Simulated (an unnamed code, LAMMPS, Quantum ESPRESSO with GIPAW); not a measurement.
# 29Si and 7Li NMR of a model of silicate glass

Which local units give which NMR lines? A small periodic model is made and every site computed. The system is a silicate glass of 30 atoms, Si5Ba3Li6O16.

### 1. Making the glass

A disordered network takes many picoseconds of dynamics to form, which is cheap only with a classical potential.

5 SiO2, 3 Li2O and 3 BaO are placed at random in a cube, melted at 3000 K and cooled at 20 K/ps under a pair potential with partial charges, then annealed from 600 K and put through a short minimisation. The parameters are a working set for making starting structures, not a validated force field for this composition.

glass.data reads:

```
glass

30 atoms
4 atom types

0 7.4350 xlo xhi
0 7.4350 ylo yhi
0 7.4350 zlo zhi

Masses

1 28.085 # Si
2 137.327 # Ba
3 6.940 # Li
4 15.999 # O

Atoms # charge

1 1 2.4000 2.6368 5.8805 4.3808
2 1 2.4000 4.4911 0.8508 1.4649
3 1 2.4000 4.6069 5.0607 0.8908
4 1 2.4000 5.8071 1.9258 6.0091
5 1 2.4000 3.6967 1.3598 3.0989
6 2 1.2000 1.5212 6.7229 1.4794
7 2 1.2000 5.7168 2.1664 1.9002
8 2 1.2000 7.2202 4.1605 2.5007
9 3 0.6000 4.6751 4.9700 2.8594
10 3 0.6000 6.5436 5.6562 3.2665
11 3 0.6000 0.8377 4.0872 0.7946
12 3 0.6000 2.7184 3.5135 2.9854
13 3 0.6000 0.4051 1.5845 1.7041
14 3 0.6000 2.2903 5.2364 6.9033
15 4 -1.2000 5.0759 3.3053 3.3877
16 4 -1.2000 5.4673 0.6806 7.3882
17 4 -1.2000 2.6973 1.8224 6.7219
18 4 -1.2000 0.8078 0.3724 5.0160
19 4 -1.2000 6.6530 6.8941 5.7126
20 4 -1.2000 4.1044 3.3195 1.1166
21 4 -1.2000 0.5457 5.1580 6.2207
22 4 -1.2000 4.2869 4.8481 6.5681
23 4 -1.2000 3.4823 6.7661 2.9880
24 4 -1.2000 1.0538 0.5151 7.0418
[... 3 lines left out ...]
28 4 -1.2000 6.8642 2.0633 3.4653
29 4 -1.2000 6.4136 5.1803 0.0640
30 4 -1.2000 1.2097 4.9064 3.5479
```

in.glass reads:

```
units metal
atom_style charge
boundary p p p
read_data glass.data
pair_style hybrid/overlay coul/dsf 0.25 8.0 pedone 5.5
pair_coeff * * coul/dsf
pair_coeff 1 1 pedone 0 1 1 20 # Si-Si
pair_coeff 1 2 pedone 0 1 1 20 # Si-Ba
pair_coeff 1 3 pedone 0 1 1 20 # Si-Li
pair_coeff 1 4 pedone 0.340554 2.0067 2.1 1 # Si-O
pair_coeff 2 2 pedone 0 1 1 20 # Ba-Ba
pair_coeff 2 3 pedone 0 1 1 20 # Ba-Li
pair_coeff 2 4 pedone 0.065011 1.547596 3.39341 5 # Ba-O
pair_coeff 3 3 pedone 0 1 1 20 # Li-Li
pair_coeff 3 4 pedone 0.001114 3.429506 2.68136 1 # Li-O
pair_coeff 4 4 pedone 0.042395 1.379316 3.618701 22 # O-O
neigh_modify every 1 delay 0 check yes one 4000
minimize 1e-6 1e-6 300 3000
reset_timestep 0
timestep 0.001
velocity all create 3000 254 mom yes rot yes
thermo_style custom step temp pe press vol density
thermo 5000
fix 1 all nvt temp 3000 3000 0.1
run 20000
unfix 1
timestep 0.002
thermo 5625
dump 1 all custom 13500 quench.dump id type xs ys zs
dump_modify 1 sort id
fix 2 all nvt temp 3000 300 0.1
run 67500
unfix 2
undump 1
thermo 2500
fix 3 all npt temp 600 300 0.1 iso 1.0 1.0 1.0
run 15000
unfix 3
fix 4 all box/relax iso 0.0
minimize 1e-10 1e-8 2000 20000
write_dump all custom final.dump id type xs ys zs modify sort id
```

On the command line:

```
lmp -in in.glass -log none -nocite
```

Numbers of over 12 decimals in the logs are rounded to 6 here.

The log of the run:

```text
LAMMPS
  orthogonal box = (0 0 0) to (7.435 7.435 7.435)
  30 atoms
   Step          Temp          E_pair         E_mol          TotEng         Press
         0   0             -131.61455      0             -131.61455      378481.08
       137   0             -342.40617      0             -342.40617      594.96558
137 steps with 30 atoms
Minimization stats:
  Stopping criterion = linesearch alpha is zero
  Energy initial, next-to-last, final =
     -131.614554436398  -342.406167014376  -342.406167014376
   Step          Temp          PotEng         Press          Volume        Density
         0   3000          -342.40617      29820.339      411.00104      3.4343171
      5000   2575.8722     -331.99421      83994.077      411.00104      3.4343171
     10000   3772.8446     -329.45903      14523.964      411.00104      3.4343171
     15000   2604.0017     -331.45682      51441.664      411.00104      3.4343171
     20000   2955.2429     -331.35762      75465.066      411.00104      3.4343171
20000 steps with 30 atoms
   Step          Temp          PotEng         Press          Volume        Density
     20000   2955.2429     -331.35762      75465.066      411.00104      3.4343171
     22500   2590.6556     -334.03482      26171.004      411.00104      3.4343171
     28125   3493.9714     -330.9204       100042.93      411.00104      3.4343171
     33750   2767.6357     -331.49516      74339.468      411.00104      3.4343171
     39375   2190.9548     -332.08202      17878.571      411.00104      3.4343171
     45000   2287.4136     -336.39374      47296.375      411.00104      3.4343171
     50625   1698.9997     -335.9947       5375.4119      411.00104      3.4343171
     56250   1605.5712     -338.8205      -9184.365       411.00104      3.4343171
     61875   1287.4534     -338.9721      -1565.5825      411.00104      3.4343171
     67500   1152.5074     -340.96089     -14036.335      411.00104      3.4343171
     73125   903.76131     -340.87687     -21653.036      411.00104      3.4343171
     78750   610.46044     -341.9166      -24462.013      411.00104      3.4343171
     84375   376.2597      -342.97801     -27155.612      411.00104      3.4343171
     87500   208.59633     -343.45271     -62878.878      411.00104      3.4343171
67500 steps with 30 atoms
   Step          Temp          PotEng         Press          Volume        Density
     87500   208.59633     -343.45271     -62878.878      411.00104      3.4343171
     90000   629.19501     -343.43018     -12686.107      386.81239      3.6490762
     92500   425.90056     -342.8664       7753.4742      373.24016      3.7817686
     95000   385.66631     -343.23608     -10887.96       395.18062      3.5718045
     97500   430.66038     -343.78068     -24306.996      390.53333      3.6143084
    100000   378.3041      -344.19757     -2803.2416      379.16585      3.7226662
    102500   364.00581     -344.67728      7599.4428      377.04712      3.7435848
15000 steps with 30 atoms
WARNING: Energy due to 1 extra global DOFs will be included in minimizer energies
   Step          Temp          PotEng         Press          Volume        Density
    102500   364.00581     -344.67728      7599.4428      377.04712      3.7435848
    102648   364.00581     -345.34732      3872.9628      375.93283      3.7546811
148 steps with 30 atoms
Minimization stats:
  Stopping criterion = energy tolerance
  Energy initial, next-to-last, final =
     -344.677278073039  -345.347316481564  -345.347316512277
```

### 2. DFT relaxation

NMR parameters follow bond lengths and angles closely, so the start is relaxed by DFT first. Cell and atoms are free.

This step: DFT, PBEsol, plane waves, PAW, scalar-relativistic, relaxation; PAW set soft_1 (unnamed code).

input.yaml reads:

```yaml
crystal:
  lattice:
    - [7.2172223569, 0.0, 0.0]
    - [0.0, 7.2172223569, 0.0]
    - [0.0, 0.0, 7.2172223569]
  atoms:
    - { symbol: Si, position: [0.194828, 0.329587, 0.316511] }
    - { symbol: Si, position: [0.047774, 0.711932, 0.295272] }
    - { symbol: Si, position: [0.008802, 0.818363, 0.880333] }
    - { symbol: Si, position: [0.74701, 0.0014, 0.447899] }
    - { symbol: Si, position: [0.475883, 0.454748, 0.987736] }
    - { symbol: Ba, position: [0.660199, 0.477488, 0.486494] }
    - { symbol: Ba, position: [0.923307, 0.292373, 0.962673] }
    - { symbol: Ba, position: [0.438579, 0.919693, 0.095867] }
    - { symbol: Li, position: [0.665963, 0.727811, 0.814981] }
    - { symbol: Li, position: [0.354209, 0.810408, 0.647534] }
    - { symbol: Li, position: [0.115562, 0.032299, 0.521235] }
    - { symbol: Li, position: [0.340776, 0.159004, 0.715639] }
    - { symbol: Li, position: [0.667655, 0.073084, 0.777849] }
    - { symbol: Li, position: [0.208991, 0.563814, 0.634309] }
    - { symbol: O, position: [0.16582, 0.953216, 0.792875] }
    - { symbol: O, position: [0.289865, 0.328197, 0.510985] }
    - { symbol: O, position: [0.412602, 0.600986, 0.82856] }
    - { symbol: O, position: [0.085647, 0.743672, 0.079059] }
    - { symbol: O, position: [0.225372, 0.752879, 0.416494] }
    - { symbol: O, position: [0.02397, 0.483578, 0.318694] }
    - { symbol: O, position: [0.959024, 0.643102, 0.75272] }
    - { symbol: O, position: [0.645623, 0.553473, 0.083398] }
    - { symbol: O, position: [0.821379, 0.921421, 0.926795] }
    - { symbol: O, position: [0.525967, 0.267721, 0.88326] }
    - { symbol: O, position: [0.655614, 0.124718, 0.296272] }
    - { symbol: O, position: [0.594316, 0.903694, 0.580551] }
    - { symbol: O, position: [0.134765, 0.132089, 0.255421] }
    - { symbol: O, position: [0.863265, 0.135221, 0.581249] }
    - { symbol: O, position: [0.874086, 0.82882, 0.370396] }
    - { symbol: O, position: [0.321795, 0.410702, 0.144681] }
  symmetry: { detect: false }
kpoints:
  mp_grid: { grid: [2, 2, 2] }
scf:
  occupations: { method: fermi_dirac, width: 0.05 }
hamiltonian:
  xc: pbesol
  pseudopotentials: { kind: paw, paw: { folder: soft_1 }, xc_functional: pbe }
output:
  forces: true
  stress: true
relax:
  f_tol: 0.04
  max_steps: 160
  escape_saddle: false
  cell: { stress_tol: 0.4, fix: [] }
```

On the command line:

```
dft run input.yaml --threads 4 --pin off --max-ram 14336MiB --backend cpu --events-out ev --progress --plain --runs-dir out
```

The log of the run:

```text
Engine: dft, aarch64-unknown-linux-gnu
Pseudopotentials: kind: paw
Pseudopotential: Si, paw, valence charge 4, recommended cutoff 420 eV (normal), soft_1/Si.paw
Pseudopotential: Ba, paw, valence charge 10, recommended cutoff 420 eV (normal), soft_1/Ba.paw
Pseudopotential: Li, paw, valence charge 3, recommended cutoff 420 eV (normal), soft_1/Li.paw
Pseudopotential: O, paw, valence charge 6, recommended cutoff 420 eV (normal), soft_1/O.paw
Functional definition: PBEsol
  exchange = pbesol_x
  correlation = pbesol_c
Crystal: 30 atoms, lattice volume = 375.933 Å³
Basis set: ecut = 420 eV, 7249 PW (Γ), exchange–correlation on 100×100×100 points (8 copies of the dense FFT grid, shifted against one another)
Bands: 112, of which v1, the nominal top of the filled ones, is band 82 counted from 1 (81 counted from 0)
Symmetry: 1 space group operations
k-points: 8
Non-local potential: Si, projectors of the file, l = 0: 2, l = 1: 2, l = 2: 1
Non-local potential: Ba, projectors of the file, l = 0: 3, l = 1: 2, l = 2: 2, l = 3: 2
Non-local potential: Li, projectors of the file, l = 0: 3, l = 1: 2, l = 2: 1
Non-local potential: O, projectors of the file, l = 0: 2, l = 1: 2, l = 2: 1
PAW form: soft (Blöchl's): semilocal exchange-correlation on the pseudo side does not see the compensation charge
PAW frozen core: Si, regenerated for the run's functional, and the local potential with it (the file was generated under x = pbe(κ = 0.804, μ = 0.219515), c = pbe(β = 0.066725))
PAW frozen core: Ba, regenerated for the run's functional, and the local potential with it (the file was generated under x = pbe(κ = 0.804, μ = 0.219515), c = pbe(β = 0.066725))
PAW frozen core: O, regenerated for the run's functional, and the local potential with it (the file was generated under x = pbe(κ = 0.804, μ = 0.219515), c = pbe(β = 0.066725))
PAW one-centre angular grid: Si, 110 points (default); XC on 64 Gauss nodes
PAW one-centre angular grid: Ba, 194 points (default); XC on 64 Gauss nodes
PAW one-centre angular grid: Li, 110 points (default); XC on 64 Gauss nodes
PAW one-centre angular grid: O, 110 points (default); XC on 64 Gauss nodes
Initial density: superposition of atomic densities (chi_scale 0.1, normalization cell, long waves kept (reshape's long-wave potential 0.22 eV rms))
Initial wavefunctions: pseudopotential atomic-orbital guess
Functional: x = pbesol(κ = 0.804, μ = 0.123457), c = pbesol(β = 0.046)
SCF iter   1: F=—  HF=-30933.326794 eV  |F-HF|=—  |Δ(HF+E_count)|=         —  Δρ=6.35e-2  dr2=2.70e1  ethr=3.10e-3  ⟨swp⟩=9.2  Hψ=4791  notcnv=0  defer=119
preconditioner: auto → Resta (q_TF=auto, 2.376 Å⁻¹)  ε∞=4.1  [insulator: Δε(μ)=2.493 eV  Ē_g=13.233 eV  σ=0.050 eV  W_gap=1.00  n_scr=80 (ndim 8)  ℏωp=23.1 eV  f_vac=0.000  D(μ)=0.00/eV (n_scr^D=0)  ε∞_Penn≈4.1]
SCF iter   2: F=—  HF=-30927.132465 eV  |F-HF|=—  |Δ(HF+E_count)|=    6.19e0  Δρ=3.46e-2  dr2=7.81e0  ethr=3.10e-3  ⟨swp⟩=3.0  Hψ=1712  notcnv=0  defer=192
SCF iter   3: F=—  HF=-30925.057467 eV  |F-HF|=—  |Δ(HF+E_count)|=    2.07e0  Δρ=1.92e-2  dr2=1.60e0  ethr=3.10e-3  ⟨swp⟩=3.4  Hψ=1594  notcnv=0  defer=190
SCF iter   4: F=—  HF=-30924.684095 eV  |F-HF|=—  |Δ(HF+E_count)|=   3.73e-1  Δρ=4.86e-3  dr2=8.85e-2  ethr=9.78e-4  ⟨swp⟩=3.1  Hψ=1623  notcnv=0  defer=190
SCF iter   5: F=—  HF=-30924.698400 eV  |F-HF|=—  |Δ(HF+E_count)|=   1.43e-2  Δρ=2.72e-3  dr2=2.24e-2  ethr=5.40e-5  ⟨swp⟩=2.0  Hψ=1340  notcnv=0  defer=190
SCF iter   6: F=—  HF=-30924.695553 eV  |F-HF|=—  |Δ(HF+E_count)|=   2.85e-3  Δρ=6.52e-4  dr2=1.73e-3  ethr=1.37e-5  ⟨swp⟩=2.0  Hψ=1290  notcnv=0  defer=190
SCF iter   7: F=—  HF=-30924.696206 eV  |F-HF|=—  |Δ(HF+E_count)|=   6.53e-4  Δρ=3.36e-4  dr2=3.78e-4  ethr=1.05e-6  ⟨swp⟩=2.0  Hψ=1242  notcnv=0  defer=190
[...]
SCF converged after 4 iterations
Free energy (F): -30927.295321 eV
Harris-Foulkes:  -30927.295321 eV  (|F-HF|=8.66e-10)
Internal energy: -30927.295321 eV  (E = F + TS)
E sigma→0 (E₀):  -30927.295321 eV
Fermi energy:    7.335136 eV
--- Per-component energies (eV) ---
  E_band       = -790.634198
  E_kinetic    = 3537.291430
  E_local      = -8286.431989  (includes V_loc(G=0)·N_el)
  E_nonlocal   = 1121.218683
  E_hartree    = 2972.945085
  E_xc         = -2073.976116
  E_vxc        = -2170.827385  (∫ρ·V_xc dr)
  E_paw        = -20474.272715  (= ΣΔE_a)
  E_vpaw       = -937.786990  (= ΣTr[D̂ρ^β])
  E_aug_tail   = 0.014302  (compensation charges beyond the density's cutoff)
  E_ewald      = -7725.260723
  E_core_change = 1.176723  (= ΣΔE_core)
  E_smearing   = -0.000000  (= −TS)
  E_closure    = 0.000000  (closes the sum)
  Σ components = -30927.295321   (vs F -30927.295321, Δ=0.00e0)
--- Forces (eV/Å), atoms counted from 1 ---
  atom   1  Si    -0.00032727     0.00102696     0.01196339
  atom   2  Si     0.01643138    -0.00568380     0.00851803
  atom   3  Si     0.00811139    -0.02547408    -0.01004685
  atom   4  Si     0.00728367     0.00067955     0.01919926
  atom   5  Si     0.00949124     0.00350308    -0.00766882
  atom   6  Ba    -0.00721782    -0.00115578     0.00638204
  atom   7  Ba    -0.00294072     0.00946893     0.00623047
  atom   8  Ba    -0.00847974     0.00539612     0.00262313
  atom   9  Li     0.00550767    -0.00093395    -0.00034166
  atom  10  Li    -0.00474376    -0.00242093     0.00463221
  atom  11  Li     0.00141029     0.00284594    -0.00218729
  atom  12  Li     0.00577090    -0.00596886     0.00720985
  atom  13  Li     0.00513784     0.00344698    -0.01056685
  atom  14  Li     0.00997319    -0.00032221     0.00914741
[...]
atom  26  O     -0.01314147     0.00135195     0.00120413
  atom  27  O      0.00597446     0.00204870    -0.01002048
  atom  28  O      0.00207396    -0.00143653    -0.00407160
  atom  29  O     -0.02469786     0.00645093    -0.00114788
  atom  30  O     -0.00279912    -0.00471811    -0.00135120
  max |Σ_I F_I| component: 1.73e-5 eV/Å
--- Stress (GPa, compression-positive) ---
        0.028258       0.018281       0.020267
        0.018278       0.015512       0.029336
        0.020282       0.029324       0.035321
  P = ⅓ Tr σ = 0.0264 GPa (0.264 kbar)
--- Relaxed structure (19 steps of the walk, 16 accepted, 2 SCFs on fresh bases) ---
  F+E_penalty+E_count = -30927.29532102 eV   max|allowed force component| = 2.547e-2 eV/Å   (the final SCF, on the basis selected at the relaxed cell)
  cell:  # Å, volume = 375.5296 Å³
    - [7.267770, 0.250675, 0.377320]
    - [0.250675, 7.260054, 0.265959]
    - [0.377320, 0.265959, 7.154001]
  atoms:
    - { symbol: Si, position: [0.197839, 0.351878, 0.317155] }
    - { symbol: Si, position: [0.047159, 0.725116, 0.324320] }
    - { symbol: Si, position: [0.015932, 0.816066, 0.894088] }
    - { symbol: Si, position: [0.727467, 0.021585, 0.446104] }
    - { symbol: Si, position: [0.481752, 0.438714, 0.955523] }
    - { symbol: Ba, position: [0.633874, 0.455458, 0.413552] }
    - { symbol: Ba, position: [0.936147, 0.249698, 0.977785] }
    - { symbol: Ba, position: [0.432911, 0.937464, 0.130507] }
    - { symbol: Li, position: [0.735329, 0.671841, 0.838087] }
    - { symbol: Li, position: [0.357763, 0.811799, 0.650016] }
    - { symbol: Li, position: [0.083662, 0.038571, 0.525107] }
    - { symbol: Li, position: [0.354856, 0.144853, 0.689948] }
    - { symbol: Li, position: [0.669142, 0.067766, 0.771122] }
    - { symbol: Li, position: [0.215036, 0.544461, 0.653876] }
    - { symbol: O, position: [0.158213, 0.963508, 0.780663] }
    - { symbol: O, position: [0.287622, 0.336396, 0.514283] }
    - { symbol: O, position: [0.445819, 0.588785, 0.779238] }
    - { symbol: O, position: [0.094394, 0.800707, 0.106453] }
    - { symbol: O, position: [0.217582, 0.762556, 0.438825] }
    - { symbol: O, position: [0.00922535, 0.501042, 0.332034] }
    - { symbol: O, position: [1.010138, 0.613556, 0.814606] }
    - { symbol: O, position: [0.669938, 0.495538, 0.036612] }
    - { symbol: O, position: [0.802381, 0.904545, 0.919720] }
    - { symbol: O, position: [0.484572, 0.228450, 0.888405] }
    - { symbol: O, position: [0.680596, 0.133469, 0.251868] }
    - { symbol: O, position: [0.540610, 0.966681, 0.577196] }
    - { symbol: O, position: [0.146371, 0.156343, 0.254571] }
    - { symbol: O, position: [0.835518, 0.153468, 0.567435] }
    - { symbol: O, position: [0.845303, 0.817141, 0.408808] }
    - { symbol: O, position: [0.331497, 0.458039, 0.147830] }
```

Elapsed: 2 min, on 4 threads of Arm Neoverse V1, shared host; peak memory 1.3 GiB.

Relaxation path:

| step | energy less that of the first step (eV) | largest force component (eV/Å) | pressure (GPa) | volume (Å³) |
| --- | --- | --- | --- | --- |
| 1 | 0.0000 | 2.7087 | 2.23 | 375.93 |
| 2 | -1.4634 | 1.5015 | 2.10 | 366.45 |
| 3 | -2.0179 | 0.4723 | 1.40 | 360.28 |
| 4 | -2.1537 | 0.5044 | 0.87 | 363.27 |
| 5 | -2.2819 | 0.4324 | -0.31 | 369.20 |
| 6 | -2.4002 | 0.4088 | -0.20 | 370.94 |
| 7 | -2.3884 | 0.6220 | 0.25 | 371.24 |
| 8 | -2.4663 | 0.2123 | -0.03 | 371.00 |
| 9 | -2.5012 | 0.1392 | 0.02 | 371.13 |
| 10 | -2.5005 | 0.2241 | -0.25 | 373.32 |
| 11 | -2.4602 | 0.3390 | -0.05 | 374.30 |
| 12 | -2.5312 | 0.0883 | 0.14 | 372.83 |
| 13 | -2.5340 | 0.1448 | -0.14 | 373.42 |
| 14 | -2.5380 | 0.0818 | -0.01 | 373.25 |
| 15 | -2.5401 | 0.0321 | 0.01 | 373.05 |
| 16* | -2.5849 | 0.0323 | 0.17 | 373.05 |
| 17 | -2.5897 | 0.0990 | 0.18 | 373.77 |
| 18 | -2.5916 | 0.0850 | -0.04 | 375.33 |
| 19 | -2.5868 | 0.1193 | 0.00 | 376.18 |
| 20 | -2.5934 | 0.0252 | 0.00 | 375.53 |
| 21* | -2.5999 | 0.0255 | 0.03 | 375.53 |

Relaxation steps marked * repeat the geometry before them on a plane-wave basis chosen anew for their cell, so energy and pressure can jump there. Relaxation steps 7, 11, 19 were tried and not accepted.

| cell as run | before | after | change |
| --- | --- | --- | --- |
| a (Å) | 7.217 | 7.282 | +0.9 % |
| b (Å) | 7.217 | 7.269 | +0.7 % |
| c (Å) | 7.217 | 7.169 | -0.7 % |
| α (°) | 90.00 | 85.68 | -4.8 % |
| β (°) | 90.00 | 83.94 | -6.7 % |
| γ (°) | 90.00 | 85.95 | -4.5 % |
| volume (Å³/atom) | 12.53 | 12.52 | -0.1 % |

The atoms that moved most (Å, as changes of fractional coordinates times the final cell):

| atom | dx | dy | dz | length |
| --- | --- | --- | --- | --- |
| Li9 | 0.499 | -0.383 | 0.177 | 0.653 |
| O21 | 0.387 | -0.185 | 0.454 | 0.625 |
| Ba6 | -0.224 | -0.186 | -0.538 | 0.612 |
| O26 | -0.376 | 0.443 | -0.028 | 0.582 |
| O22 | 0.145 | -0.427 | -0.341 | 0.565 |
| O18 | 0.088 | 0.424 | 0.214 | 0.483 |
| O24 | -0.309 | -0.294 | 0.011 | 0.427 |
| O17 | 0.220 | -0.093 | -0.344 | 0.418 |

The relaxed structure:

```xyz
30
Lattice="7.2678 0.2507 0.3773 0.2507 7.2601 0.2660 0.3773 0.2660 7.1540" Properties=species:S:1:pos:R:3 pbc="T T T"
Si    1.6457    2.6886    2.4372
Si    0.6469    5.3625    2.5308
Si    0.6577    6.1665    6.6194
Si    5.4608    0.4577    3.4717
Si    3.9718    3.5600    7.1343
Ba    4.8771    3.5755    3.3189
Ba    7.2352    2.3075    7.4147
Ba    3.4305    6.9493    1.3463
Li    5.8288    5.2848    6.4518
Li    3.0489    6.1563    5.0011
Li    0.8158    0.4407    3.7984
Li    2.8757    1.3241    5.1083
Li    5.1711    0.8648    5.7871
Li    1.9460    4.1806    4.9038
O     1.6859    7.2424    5.9008
O     2.3687    2.6511    3.8772
O     3.6817    4.5936    5.8995
O     0.9269    5.8651    1.0101
O     1.9381    5.7075    3.4243
O     0.3179    3.7282    2.5121
O     7.8026    4.9243    6.3720
O     5.0070    3.7753    0.6465
O     6.4053    7.0128    7.1230
O     3.9142    2.0163    6.5992
O     5.0749    1.2066    2.0942
O     4.3891    7.3072    4.5903
O     1.1990    1.2395    1.9180
O     6.3249    1.4745    4.4155
O     6.5026    6.2531    3.4609
O     2.5798    3.4478    1.3045
```

(Continued in part 2 of 3.)

[Banner, clock, file and message-heading lines were taken out of the pw.x and gipaw.x logs.]

[Logs are printed without paths, hosts, clocks, repeated set-up lines and the standing remarks that a program may print on its own settings, such as how far it seeks lower states.]

[Hosts, paths, dates, database ids (printed as entryN), source tags and the programs' standing remarks are cut or masked in the printed files.]

[Where a shifted k mesh is named, it is that of the shielding runs; field gradients and relaxations by the unnamed code can have run on the unshifted mesh.]

[This study's Quantum ESPRESSO runs used a patched development version (8.0dev).]
